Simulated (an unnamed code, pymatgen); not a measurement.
**Powder patterns of TiFe3B with pymatgen**

Wanted: positions, intensities and indices of the lines of TiFe3B. A made-up structure: cell and coordinates come from a PBEsol relaxation of a made-up starting structure.

Library: pymatgen 2026.9.24; kinematic powder X-ray diffraction, neutral independent atoms without anomalous dispersion, Lorentz-polarisation factor of an unpolarised beam without monochromator. For the neutron runs: kinematic powder neutron diffraction, constant wavelength, bound coherent scattering lengths of natural elements, Lorentz factor 1/(sin² θ cos θ), nuclear scattering alone.

## Run 1: Cu Kα (mean) X-rays, λ = 1.54184 Å

File POSCAR:

```
sample
1.0
    3.7455184200     0.0000000000     0.0000000000
    0.0000000000     3.7455184200     0.0000000000
    0.0000000000     0.0000000000     3.7455184200
Fe Ti B
3 1 1
Direct
0.50000000 0.00000000 0.50000000
0.00000000 0.50000000 0.50000000
0.50000000 0.50000000 0.00000000
0.00000000 0.00000000 0.00000000
0.50000000 0.50000000 0.50000000
```

File run.py:

```python
from pymatgen.analysis.diffraction.xrd import XRDCalculator
from pymatgen.core import Structure

s = Structure.from_file("POSCAR")
print(s.composition.formula, "|", len(s), "sites | density %.3f g/cm^3" % s.density)
calc = XRDCalculator(wavelength="CuKa")
pat = calc.get_pattern(s, two_theta_range=(0, 75))
print("two_theta,d_spacing,intensity,reflections")
for tt, d, i, hkls in zip(pat.x, pat.d_hkls, pat.y, pat.hkls):
    if i < 1:
        continue
    print(f"{tt:.3f},{d:.4f},{i:.2f}," + " ".join("(" + " ".join(map(str, h["hkl"])) + ")x%d" % h["multiplicity"] for h in hkls))
```

```console
$ python run.py
```

```text
Ti1 Fe3 B1 | 5 sites | density 7.149 g/cm^3
two_theta,d_spacing,intensity,reflections
23.756,3.7455,3.17,(1 0 0)x6
41.771,2.1625,100.00,(1 1 1)x8
48.617,1.8728,53.08,(2 0 0)x6
54.805,1.6750,1.02,(2 1 0)x24
71.205,1.3242,30.30,(2 2 0)x12
```

Time and hardware: 1.7 s on 4 threads of Arm Neoverse V1, with other jobs on the host, peak memory 0.17 GiB.

5 lines are printed; the strongest is 111 at 41.77° (d = 2.163 Å).

## Run 2: neutrons of λ = 1.1545 Å (absorption by B left out)

File sample.cif:

```cif
data_sample
_cell_length_a 3.74552
_cell_length_b 3.74552
_cell_length_c 3.74552
_cell_angle_alpha 90.0000
_cell_angle_beta 90.0000
_cell_angle_gamma 90.0000
_space_group_name_H-M_alt 'Pm-3m'
_space_group_IT_number 221
loop_
_space_group_symop_operation_xyz
  'x,y,z'
  '-x,-y,-z'
  '-y,x,z'
  'y,-x,-z'
  '-x,-y,z'
  'x,y,-z'
  'y,-x,z'
  '-y,x,-z'
  'x,-y,-z'
  '-x,y,z'
  '-y,-x,-z'
  'y,x,z'
  '-x,y,-z'
  'x,-y,z'
  'y,x,-z'
  '-y,-x,z'
  'z,x,y'
  '-z,-x,-y'
  'z,-y,x'
  '-z,y,-x'
  'z,-x,-y'
  '-z,x,y'
  'z,y,-x'
  '-z,-y,x'
  '-z,x,-y'
  'z,-x,y'
  '-z,-y,-x'
  'z,y,x'
  '-z,-x,y'
  'z,x,-y'
  '-z,y,x'
  'z,-y,-x'
  'y,z,x'
  '-y,-z,-x'
  'x,z,-y'
  '-x,-z,y'
  '-y,z,-x'
  'y,-z,x'
  '-x,z,y'
  'x,-z,-y'
  '-y,-z,x'
  'y,z,-x'
  '-x,-z,-y'
  'x,z,y'
  'y,-z,-x'
  '-y,z,x'
  'x,-z,y'
  '-x,z,-y'
loop_
_atom_site_label
_atom_site_type_symbol
_atom_site_fract_x
_atom_site_fract_y
_atom_site_fract_z
_atom_site_occupancy
  Fe1 Fe 0.500000 0.000000 0.500000 1
  Ti1 Ti 0.000000 0.000000 0.000000 1
  B1 B 0.500000 0.500000 0.500000 1
```

Contents of run.py:

```python
from pymatgen.analysis.diffraction.neutron import NDCalculator
from pymatgen.core import Structure

s = Structure.from_file("sample.cif")
print(s.composition.formula, "|", len(s), "sites | density %.3f g/cm^3" % s.density)
calc = NDCalculator(wavelength=1.1545, debye_waller_factors={"Fe": 0.87, "Ti": 1.11, "B": 1.7})
pat = calc.get_pattern(s, two_theta_range=(1, 50))
from math import pi
print("  2theta        Q        d        I  hkl")
for tt, d, i, hkls in zip(pat.x, pat.d_hkls, pat.y, pat.hkls):
    if i >= 0.1:
        print(f"{tt:8.3f} {2 * pi / d:8.4f} {d:8.4f} {i:8.2f}  " + " ".join("(" + " ".join(map(str, h["hkl"])) + ")x%d" % h["multiplicity"] for h in hkls))
```

```console
$ python run.py
```

```text
Ti1 Fe3 B1 | 5 sites | density 7.149 g/cm^3
  2theta        Q        d        I  hkl
  17.731   1.6775   3.7455   100.00  (1 0 0)x6
  25.178   2.3724   2.6485    17.83  (1 1 0)x12
  30.964   2.9056   2.1625    51.72  (1 1 1)x8
  35.906   3.3550   1.8728    64.88  (2 0 0)x6
  40.317   3.7510   1.6750    71.47  (2 1 0)x24
  44.359   4.1091   1.5291    11.76  (2 1 1)x24
```

Time and hardware: 1.4 s on 4 threads of Arm Neoverse V1, with other jobs on the host, peak memory 0.17 GiB.

6 lines are printed; the strongest is 100 at 17.73° (d = 3.745 Å).

**Reading.** The cell of run 1 is cubic, Pm-3m. In the true structure no condition holds for general hkl: the lattice is primitive. The space group sets no further condition on zones or rows. Absences alone leave P23, Pm-3, P432, P-43m and Pm-3m; intensities must choose among them. Among the listed lines only 100 and 210 break h, k, l all odd or all even, so the primitive lattice rests on few lines.

[Logs are printed without paths, hosts, clocks, repeated set-up lines and the standing remarks that a program may print on its own settings, such as how far it seeks lower states.]

[A formula made up here can match a known compound.]
